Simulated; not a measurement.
**Surface bands of Ir(110), 13 layers**

Aim: the slab bands of Ir(110), 13 layers, with their weight on the outer layers.

Main program and level: unnamed code; plane-wave DFT, PBE, built-in PAW, in the first sound run; inputs show where later runs differ.

**1. Set-up**

The cell holds 13 atoms: 13 Ir. Its edges and angles: a = 3.840 Å, b = 2.715 Å, c = 34.292 Å, α = 90.0°, β = 90.0°, γ = 90.0°. Vacuum lies along c.

**2. Relaxing the slab**

The structure is relaxed first, because levels and dipoles at a surface follow the positions of the outer atoms.

The input, input.yaml:

```yaml
crystal:
  lattice:
    - [3.84, 0.0, 0.0]
    - [0.0, 2.7152900398, 0.0]
    - [0.0, 0.0, 34.2917402385]
  atoms:
    - { symbol: Ir, position: [0.0, 0.0, 0.2624538719] }
    - { symbol: Ir, position: [0.5, 0.5, 0.3020448933] }
    - { symbol: Ir, position: [0.0, 0.0, 0.3416359146] }
    - { symbol: Ir, position: [0.5, 0.5, 0.381226936] }
    - { symbol: Ir, position: [0.0, 0.0, 0.4208179573] }
    - { symbol: Ir, position: [0.5, 0.5, 0.4604089787] }
    - { symbol: Ir, position: [0.0, 0.0, 0.5] }
    - { symbol: Ir, position: [0.5, 0.5, 0.5395910213] }
    - { symbol: Ir, position: [0.0, 0.0, 0.5791820427] }
    - { symbol: Ir, position: [0.5, 0.5, 0.618773064] }
    - { symbol: Ir, position: [0.0, 0.0, 0.6583640854] }
    - { symbol: Ir, position: [0.5, 0.5, 0.6979551067] }
    - { symbol: Ir, position: [0.0, 0.0, 0.7375461281] }
kpoints:
  mp_grid: { grid: [10, 14, 1] }
hamiltonian:
  xc: pbe
scf:
  occupations: { method: fermi_dirac, width: 0.1 }
  convergence: { dr2_threshold: 1.0e-08 }
efield:
  axis: 3
  dipole_correction: true
  ramp_position: 0.97
  ramp_width: 0.06
relax:
  f_tol: 0.01
  max_steps: 60
  constraints: [{ sites: [3, 4, 5, 6, 7, 8, 9] }]
output:
  write_potential: true
  write_density: true
  volumetric_format: npy
```

Started as:

```sh
> dft run input.yaml --threads 4 --pin off --max-ram 12288MiB --backend cpu --events-out ev --progress --plain --runs-dir out
```

Numbers of over 12 decimals in the logs are rounded to 6 here.

Output:

```text
Engine: dft, x86_64-unknown-linux-gnu
Pseudopotentials: kind: paw
Pseudopotential: Ir, paw, valence charge 17, recommended cutoff 420 eV (normal), Ir.paw
Functional definition: PBE
  parameter kappa = 0.804
  parameter beta = 0.066725
  exchange = pbe_x(kappa = kappa, mu = beta*pi^2/3)
  correlation = pbe_c(beta = beta)
Crystal: 13 atoms, lattice volume = 357.550 Å³
Basis set: ecut = 420 eV, 7015 PW (Γ), exchange–correlation on 54×40×480 points (8 copies of the dense FFT grid, shifted against one another)
Bands: 133, of which v1, the nominal top of the filled ones, is band 111 counted from 1 (110 counted from 0)
Symmetry: 4 space group operations
k-points: 48 of 140
Non-local potential: Ir, projectors of the file, l = 0: 3, l = 1: 2, l = 2: 2, l = 3: 1
PAW form: soft (Blöchl's): semilocal exchange-correlation on the pseudo side does not see the compensation charge
PAW one-centre angular grid: Ir, 590 points (default); XC on 64 Gauss nodes
Initial density: superposition of atomic densities (neutral atoms: chi_scale 0, normalization atom), corrected by the library's trained network
Initial wavefunctions: pseudopotential atomic-orbital guess
Functional: x = pbe(κ = 0.804, μ = 0.219515), c = pbe(β = 0.066725)
SCF iter   1: F=—  HF=-155155.426173 eV  |F-HF|=—  |Δ(HF+E_count)|=         —  Δρ=1.59e-2  dr2=2.82e1  ethr=1.77e-3  p=0.000 e·Å  D=4.09e-13 V/Å  ΔV_dip=-0.00 eV  dr2_dipole=2.85e-9  V_vac-E_F(+/−)=4.62/4.62 eV  ⟨swp⟩=7.1  Hψ=25666  notcnv=0  defer=58
efield: sawtooth ramp at fractional position 0.9700 (set: `efield.ramp_position`, or a place that a band, a saddle search or an elastic batch's reference lends), width 0.0600; the density the first Hamiltonian is built on has a dipole p = 0.000 e·Å; the dipole correction subtracts the counter field D = 4.09e-13 V/Å, which shifts the + side's vacuum level by -0.00 eV against the − side's; the planar-averaged density in the ramp window peaks in size at 1.3e-5 e/Å³
preconditioner: auto → LDOS  [metal: Δε(μ)=0.006 eV  Ē_g=6.425 eV  σ=0.100 eV  W_gap=0.02  n_scr=90 (ndim 8)  ℏωp=21.2 eV  f_vac=0.443  D(μ)=14.16/eV (n_scr^D=104)  β→1.0]
SCF iter   2: F=—  HF=-155155.225410 eV  |F-HF|=—  |Δ(HF+E_count)|=   2.01e-1  Δρ=3.28e-3  dr2=3.07e-1  ethr=1.77e-3  p=-0.000 e·Å  D=-7.85e-6 V/Å  ΔV_dip=0.00 eV  dr2_dipole=5.67e-7  V_vac-E_F(+/−)=5.02/5.02 eV  ⟨swp⟩=2.0  Hψ=7452  notcnv=0  defer=105
SCF iter   3: F=—  HF=-155155.223537 eV  |F-HF|=—  |Δ(HF+E_count)|=   1.87e-3  Δρ=1.42e-3  dr2=8.70e-3  ethr=1.39e-4  p=-0.000 e·Å  D=-1.91e-6 V/Å  ΔV_dip=0.00 eV  dr2_dipole=5.74e-9  V_vac-E_F(+/−)=5.00/5.00 eV  ⟨swp⟩=2.0  Hψ=7820  notcnv=0  defer=123
SCF iter   4: F=—  HF=-155155.220654 eV  |F-HF|=—  |Δ(HF+E_count)|=   2.88e-3  Δρ=2.38e-4  dr2=3.53e-4  ethr=3.93e-6  p=-0.000 e·Å  D=-1.38e-6 V/Å  ΔV_dip=0.00 eV  dr2_dipole=5.60e-10  V_vac-E_F(+/−)=5.02/5.02 eV  ⟨swp⟩=3.0  Hψ=11108  notcnv=0  defer=123
SCF iter   5: F=—  HF=-155155.220722 eV  |F-HF|=—  |Δ(HF+E_count)|=   6.74e-5  Δρ=8.19e-5  dr2=9.14e-5  ethr=1.60e-7  p=-0.000 e·Å  D=-5.73e-7 V/Å  ΔV_dip=0.00 eV  dr2_dipole=1.08e-11  V_vac-E_F(+/−)=5.03/5.03 eV  ⟨swp⟩=2.5  Hψ=10853  notcnv=0  defer=123
SCF iter   6: F=—  HF=-155155.220701 eV  |F-HF|=—  |Δ(HF+E_count)|=   2.05e-5  Δρ=3.10e-5  dr2=1.40e-5  ethr=4.13e-8  p=-0.000 e·Å  D=-1.81e-7 V/Å  ΔV_dip=0.00 eV  dr2_dipole=5.36e-11  V_vac-E_F(+/−)=5.04/5.04 eV  ⟨swp⟩=2.6  Hψ=9888  notcnv=0  defer=123
SCF iter   7: F=—  HF=-155155.219936 eV  |F-HF|=—  |Δ(HF+E_count)|=   7.66e-4  Δρ=1.16e-5  dr2=1.33e-6  ethr=6.32e-9  p=-0.000 e·Å  D=-1.12e-8 V/Å  ΔV_dip=0.00 eV  dr2_dipole=3.55e-12  V_vac-E_F(+/−)=5.04/5.04 eV  ⟨swp⟩=2.3  Hψ=9304  notcnv=0  defer=123
SCF iter   8: F=—  HF=-155155.219936 eV  |F-HF|=—  |Δ(HF+E_count)|=   6.73e-7  Δρ=4.75e-6  dr2=1.37e-7  ethr=6.00e-10  p=-0.000 e·Å  D=-7.78e-9 V/Å  ΔV_dip=0.00 eV  dr2_dipole=9.01e-13  V_vac-E_F(+/−)=5.04/5.04 eV  ⟨swp⟩=2.2  Hψ=9805  notcnv=0  defer=122
SCF iter   9: F=—  HF=-155155.219936 eV  |F-HF|=—  |Δ(HF+E_count)|=   9.60e-8  Δρ=1.52e-6  dr2=2.06e-8  ethr=6.19e-11  p=0.000 e·Å  D=3.98e-10 V/Å  ΔV_dip=-0.00 eV  dr2_dipole=1.80e-12  V_vac-E_F(+/−)=5.04/5.04 eV  ⟨swp⟩=2.9  Hψ=11376  notcnv=0  defer=122
SCF iter  10: F=-155155.219936 eV  HF=-155155.219936 eV  |F-HF|=1.44e-8  |Δ(HF+E_count)|=   1.84e-8  Δρ=4.78e-7  dr2=1.49e-9  ethr=4.52e-12  p=-0.000 e·Å  D=-8.89e-10 V/Å  ΔV_dip=0.00 eV  dr2_dipole=2.48e-13  V_vac-E_F(+/−)=5.04/5.04 eV  ⟨swp⟩=10.0  Hψ=43261  notcnv=0
SCF 1 converged in 10 iterations: F = -155155.219936 eV  dr2 = 1.49e-9
  greatest PAW one-centre occupation: 1.000 electrons in one spin orbital (limit 2), on the Ir atom at site 4 (counted from 0), in its partial waves of l = 0
relax step   1: F+E_penalty+E_count = -155155.21993644 eV  Δ(F+E_penalty+E_count) = +0.000e0 eV  max|allowed force component| = 1.175e0 eV/Å  Δτ_max = 0.0000 Å  (10 SCF iters, accepted)
Initial density: handed on by an earlier stage of this run
Initial wavefunctions: those handed on with the density
SCF iter   1: F=—  HF=-155155.320454 eV  |F-HF|=—  |Δ(HF+E_count)|=         —  Δρ=1.59e-2  dr2=6.98e0  ethr=3.10e-3  p=-0.000 e·Å  D=-8.89e-10 V/Å  ΔV_dip=0.00 eV  dr2_dipole=6.75e-8  V_vac-E_F(+/−)=4.99/4.99 eV  ⟨swp⟩=5.0  Hψ=15405  notcnv=0  defer=84
efield: sawtooth ramp at fractional position 0.9700 (set: `efield.ramp_position`, or a place that a band, a saddle search or an elastic batch's reference lends), width 0.0600; the density the first Hamiltonian is built on has a dipole p = -0.000 e·Å; the dipole correction subtracts the counter field D = -8.89e-10 V/Å, which shifts the + side's vacuum level by +0.00 eV against the − side's; the planar-averaged density in the ramp window peaks in size at 3.4e-7 e/Å³
preconditioner: auto → LDOS  [metal: Δε(μ)=0.002 eV  Ē_g=6.609 eV  σ=0.100 eV  W_gap=0.00  n_scr=90 (ndim 8)  ℏωp=21.2 eV  f_vac=0.451  D(μ)=14.76/eV (n_scr^D=104)  β→1.0]
SCF iter   2: F=—  HF=-155155.197669 eV  |F-HF|=—  |Δ(HF+E_count)|=   1.23e-1  Δρ=5.03e-3  dr2=1.76e-1  ethr=3.10e-3  p=0.000 e·Å  D=8.48e-6 V/Å  ΔV_dip=-0.00 eV  dr2_dipole=1.57e-7  V_vac-E_F(+/−)=4.73/4.73 eV  ⟨swp⟩=1.9  Hψ=7584  notcnv=0  defer=108
SCF iter   3: F=—  HF=-155155.175421 eV  |F-HF|=—  |Δ(HF+E_count)|=   2.22e-2  Δρ=2.52e-3  dr2=5.75e-2  ethr=7.98e-5  p=0.000 e·Å  D=5.11e-7 V/Å  ΔV_dip=-0.00 eV  dr2_dipole=7.73e-9  V_vac-E_F(+/−)=4.82/4.82 eV  ⟨swp⟩=3.0  Hψ=12935  notcnv=0  defer=130
[...]
SCF iter   9: F=—  HF=-155155.405752 eV  |F-HF|=—  |Δ(HF+E_count)|=   1.38e-8  Δρ=1.26e-6  dr2=3.03e-8  ethr=7.49e-11  p=-0.000 e·Å  D=-9.08e-9 V/Å  ΔV_dip=0.00 eV  dr2_dipole=1.80e-14  V_vac-E_F(+/−)=4.94/4.94 eV  ⟨swp⟩=3.2  Hψ=11428  notcnv=0  defer=130
SCF iter  10: F=-155155.405752 eV  HF=-155155.405752 eV  |F-HF|=6.52e-9  |Δ(HF+E_count)|=   7.51e-9  Δρ=6.08e-7  dr2=2.84e-9  ethr=4.52e-12  p=-0.000 e·Å  D=-2.99e-9 V/Å  ΔV_dip=0.00 eV  dr2_dipole=2.30e-15  V_vac-E_F(+/−)=4.94/4.94 eV  ⟨swp⟩=10.3  Hψ=44714  notcnv=0
SCF 3 converged in 10 iterations: F = -155155.405752 eV  dr2 = 2.84e-9
relax step   3: F+E_penalty+E_count = -155155.40575167 eV  Δ(F+E_penalty+E_count) = -1.858e-1 eV  max|allowed force component| = 1.767e-1 eV/Å  Δτ_max = 0.0792 Å  (10 SCF iters, accepted)
[...]
relax step   4: F+E_penalty+E_count = -155155.40954053 eV  Δ(F+E_penalty+E_count) = -3.789e-3 eV  max|allowed force component| = 7.606e-2 eV/Å  Δτ_max = 0.0163 Å  (7 SCF iters, accepted)
[...]
relax step   5: F+E_penalty+E_count = -155155.41013793 eV  Δ(F+E_penalty+E_count) = -5.974e-4 eV  max|allowed force component| = 1.134e-2 eV/Å  Δτ_max = 0.0073 Å  (7 SCF iters, accepted)
SCF iter   1: F=—  HF=-155155.410923 eV  |F-HF|=—  |Δ(HF+E_count)|=         —  Δρ=6.30e-5  dr2=6.60e-5  ethr=1.18e-7  p=0.000 e·Å  D=2.86e-10 V/Å  ΔV_dip=-0.00 eV  dr2_dipole=8.35e-13  V_vac-E_F(+/−)=4.96/4.96 eV  ⟨swp⟩=2.4  Hψ=10560  notcnv=0  defer=131
efield: sawtooth ramp at fractional position 0.9700 (set: `efield.ramp_position`, or a place that a band, a saddle search or an elastic batch's reference lends), width 0.0600; the density the first Hamiltonian is built on has a dipole p = 0.000 e·Å; the dipole correction subtracts the counter field D = 2.86e-10 V/Å, which shifts the + side's vacuum level by -0.00 eV against the − side's; the planar-averaged density in the ramp window peaks in size at 5.7e-6 e/Å³
preconditioner: auto → LDOS  [metal: Δε(μ)=0.004 eV  Ē_g=6.501 eV  σ=0.100 eV  W_gap=0.01  n_scr=90 (ndim 8)  ℏωp=21.2 eV  f_vac=0.445  D(μ)=14.74/eV (n_scr^D=104)  β→1.0]
SCF iter   2: F=—  HF=-155155.410933 eV  |F-HF|=—  |Δ(HF+E_count)|=   9.92e-6  Δρ=2.05e-5  dr2=2.37e-6  ethr=2.98e-8  p=0.000 e·Å  D=9.99e-10 V/Å  ΔV_dip=-0.00 eV  dr2_dipole=1.65e-14  V_vac-E_F(+/−)=4.96/4.96 eV  ⟨swp⟩=2.0  Hψ=8414  notcnv=0  defer=131
SCF iter   3: F=—  HF=-155155.410154 eV  |F-HF|=—  |Δ(HF+E_count)|=   7.78e-4  Δρ=1.01e-5  dr2=9.29e-7  ethr=1.07e-9  p=0.000 e·Å  D=5.60e-10 V/Å  ΔV_dip=-0.00 eV  dr2_dipole=2.42e-12  V_vac-E_F(+/−)=4.96/4.96 eV  ⟨swp⟩=3.0  Hψ=12916  notcnv=0  defer=131
SCF iter   4: F=—  HF=-155155.410154 eV  |F-HF|=—  |Δ(HF+E_count)|=   1.23e-7  Δρ=2.66e-6  dr2=7.14e-8  ethr=4.20e-10  p=0.000 e·Å  D=3.99e-10 V/Å  ΔV_dip=-0.00 eV  dr2_dipole=1.26e-13  V_vac-E_F(+/−)=4.96/4.96 eV  ⟨swp⟩=2.0  Hψ=9074  notcnv=0  defer=131
SCF iter   5: F=-155155.410154 eV  HF=-155155.410154 eV  |F-HF|=1.85e-8  |Δ(HF+E_count)|=   6.15e-8  Δρ=9.59e-7  dr2=7.02e-9  ethr=4.52e-12  p=-0.000 e·Å  D=-1.43e-10 V/Å  ΔV_dip=0.00 eV  dr2_dipole=1.42e-15  V_vac-E_F(+/−)=4.96/4.96 eV  ⟨swp⟩=10.8  Hψ=46694  notcnv=0
SCF 6 converged in 5 iterations: F = -155155.410154 eV  dr2 = 7.02e-9
relax step   6: F+E_penalty+E_count = -155155.41015437 eV  Δ(F+E_penalty+E_count) = -1.644e-5 eV  max|allowed force component| = 4.360e-4 eV/Å  Δτ_max = 0.0009 Å  (5 SCF iters, accepted)
NSCF: frozen V_eff on 48 k-points
the band table was solved once a step of the walk had ended and its energy, with any forces and stress, was formed, with the checks that follow a solve (30267 applications of the Hamiltonian). They found nothing against the state; the energy, forces and stress were not computed again (output.eigenvalues in the input reference)
WARN: The output density's exchange-correlation potential varies sharply where the density is thin. Do not read a vacuum level from v_tot or v_xc, or from such a field of the output density. On a cell that repeats whose density bears no net charge and no dipole along the vacuum's axis use v_es (v_loc + v_h of the components); under efield.dipole_correction with no amplitude use v_es + v_field, which holds any externa [...]
SCF converged after 5 iterations
Free energy (F): -155155.410154 eV
Harris-Foulkes:  -155155.410154 eV  (|F-HF|=1.85e-8)
Internal energy: -155154.925217 eV  (E = F + TS)
E sigma→0 (E₀):  -155155.167686 eV
Entropy (-TS):   -0.484937 eV (-37.303 meV/atom)
Fermi energy:    10.839966 eV
Dipole field:    D = -0.000000 V/Å  (p = -0.000000 e·Å, saw-weighted, corrected)
Work function:   Φ+ = 4.9567 eV   Φ− = 4.9567 eV
Levels:          The Fermi level and band energies are counted from a zero that moves with the ramp; work functions are not
--- Per-component energies (eV) ---
  E_band       = -4335.615239
  E_kinetic    = 8094.653852
  E_local      = -583737.515704  (includes V_loc(G=0)·N_el)
  E_nonlocal   = 947.166560
  E_hartree    = 288635.554167
  E_xc         = -3479.587553
  E_vxc        = -3895.669425  (∫ρ·V_xc dr)
  E_paw        = -119904.955310  (= ΣΔE_a)
  E_vpaw       = -3015.339543  (= ΣTr[D̂ρ^β])
  E_aug_tail   = 0.000739  (compensation charges beyond the density's cutoff)
  E_efield     = 0.000000  (sawtooth field / dipole correction)
  E_vefield    = 0.000000  (∫n·V_field dr)
  E_ewald      = 254289.758031
  E_smearing   = -0.484937  (= −TS)
  E_closure    = -0.000000  (closes the sum)
  Σ components = -155155.410154   (vs F -155155.410154, Δ=0.00e0)
--- Forces (eV/Å), atoms counted from 1 ---
  atom   1  Ir     0.00000000     0.00000000     0.00043597
  atom   2  Ir    -0.00000000     0.00000000    -0.00040902
  atom   3  Ir    -0.00000000     0.00000000    -0.00023825
  atom   4  Ir    -0.00000000     0.00000000    -0.07320483
  atom   5  Ir    -0.00000000     0.00000000    -0.56015808
  atom   6  Ir     0.00000000     0.00000000     0.05523693
  atom   7  Ir     0.00000000     0.00000000     0.00000001
  atom   8  Ir    -0.00000000     0.00000000    -0.05523694
  atom   9  Ir     0.00000000     0.00000000     0.56015807
  atom  10  Ir     0.00000000     0.00000000     0.07320483
  atom  11  Ir     0.00000000     0.00000000     0.00023822
  atom  12  Ir     0.00000000     0.00000000     0.00040900
  atom  13  Ir    -0.00000000     0.00000000    -0.00043593
  max |Σ_I F_I| component: 2.06e-8 eV/Å
--- Band table (eV; the first three rows and the last of 48) ---
  k-point 0: bands = [... 107 lower, 9.8013, 9.9880, 10.2066, 10.3477, 10.3804, 10.5749, 10.7851, 11.0611, ... 18 higher]
  k-point 1: bands = [... 107 lower, 9.8781, 10.0003, 10.0812, 10.1814, 10.5789, 10.6414, 10.6876, 11.1460, ... 18 higher]
  k-point 2: bands = [... 107 lower, 9.9335, 10.1588, 10.1606, 10.2905, 10.5635, 10.6321, 10.7128, 10.8902, ... 18 higher]
  k-point 47: bands = [... 107 lower, 11.4942, 11.5203, 11.5717, 11.6469, 11.7178, 11.7477, 11.7908, 11.8101, ... 18 higher]
--- Relaxed structure (6 steps of the walk, 5 accepted, 0 SCFs on fresh bases) ---
  F+E_penalty+E_count = -155155.41015437 eV   max|allowed force component| = 4.360e-4 eV/Å
  atoms:
    - { symbol: Ir, position: [2.756422786608917e-18, 0.0, 0.264307] }
    - { symbol: Ir, position: [0.500000, 0.500000, 0.299177] }
    - { symbol: Ir, position: [-2.577769455871368e-19, 0.0, 0.341463] }
    - { symbol: Ir, position: [0.500000, 0.500000, 0.381226936] }
    - { symbol: Ir, position: [0.0, 0.0, 0.4208179573] }
    - { symbol: Ir, position: [0.500000, 0.500000, 0.4604089787] }
    - { symbol: Ir, position: [0.0, 0.0, 0.5] }
    - { symbol: Ir, position: [0.500000, 0.500000, 0.5395910213] }
    - { symbol: Ir, position: [0.0, 0.0, 0.5791820427] }
    - { symbol: Ir, position: [0.500000, 0.500000, 0.618773064] }
    - { symbol: Ir, position: [2.57776930497745e-19, 0.0, 0.658537] }
    - { symbol: Ir, position: [0.500000, 0.500000, 0.700823] }
    - { symbol: Ir, position: [-2.756422944074442e-18, 0.0, 0.735693] }
```

The job ended after 6.2 min (4 threads of Intel Xeon Platinum 8259CL at 2.50GHz (Skylake/Cascade Lake), shared host; peak memory 2.3 GiB; 24 min of CPU time).

The steps of the relaxation:

| step | energy less that of the first step (eV) | largest force component (eV/Å) |
| --- | --- | --- |
| 1 | 0.0000 | 1.1751 |
| 2 | 0.0571 | 1.9654 |
| 3 | -0.1858 | 0.1767 |
| 4 | -0.1896 | 0.0761 |
| 5 | -0.1902 | 0.0113 |
| 6 | -0.1902 | 0.0004 |

Relaxation step 2 was tried and not accepted.

Forces are held to the 4 operations that the run works with; a distortion that breaks them can't arise in this run.

The atoms that moved most (Å):

| atom | dx | dy | dz | length |
| --- | --- | --- | --- | --- |
| Ir12 | 0.000 | 0.000 | 0.098 | 0.098 |
| Ir2 | 0.000 | 0.000 | -0.098 | 0.098 |
| Ir13 | 0.000 | 0.000 | -0.064 | 0.064 |
| Ir1 | 0.000 | 0.000 | 0.064 | 0.064 |
| Ir3 | 0.000 | 0.000 | -0.006 | 0.006 |
| Ir11 | 0.000 | 0.000 | 0.006 | 0.006 |

Numbers from this step:

| Property | Result |
| --- | --- |
| energy at zero smearing | -155155.1677 eV |
| work function, upper face | 4.957 eV |

The relaxation took 6 steps and lowered the energy by 0.19 eV; the largest force on the free atoms ends at 4.4e-4 eV/Å.

The work function of the upper face is 4.96 eV.

(Continued in part 2 of 3.)

[Logs are printed without paths, hosts, clocks, repeated set-up lines and the standing remarks that a program may print on its own settings, such as how far it seeks lower states.]

[Hosts, paths, dates, database ids (printed as entryN), source tags and the programs' standing remarks are cut or masked in the printed files.]

[Maps of the electrostatic potential energy from the program leave out the sawtooth potential of an applied field or a dipole correction, so their vacuum need not be flat; planar profiles and work functions include it.]
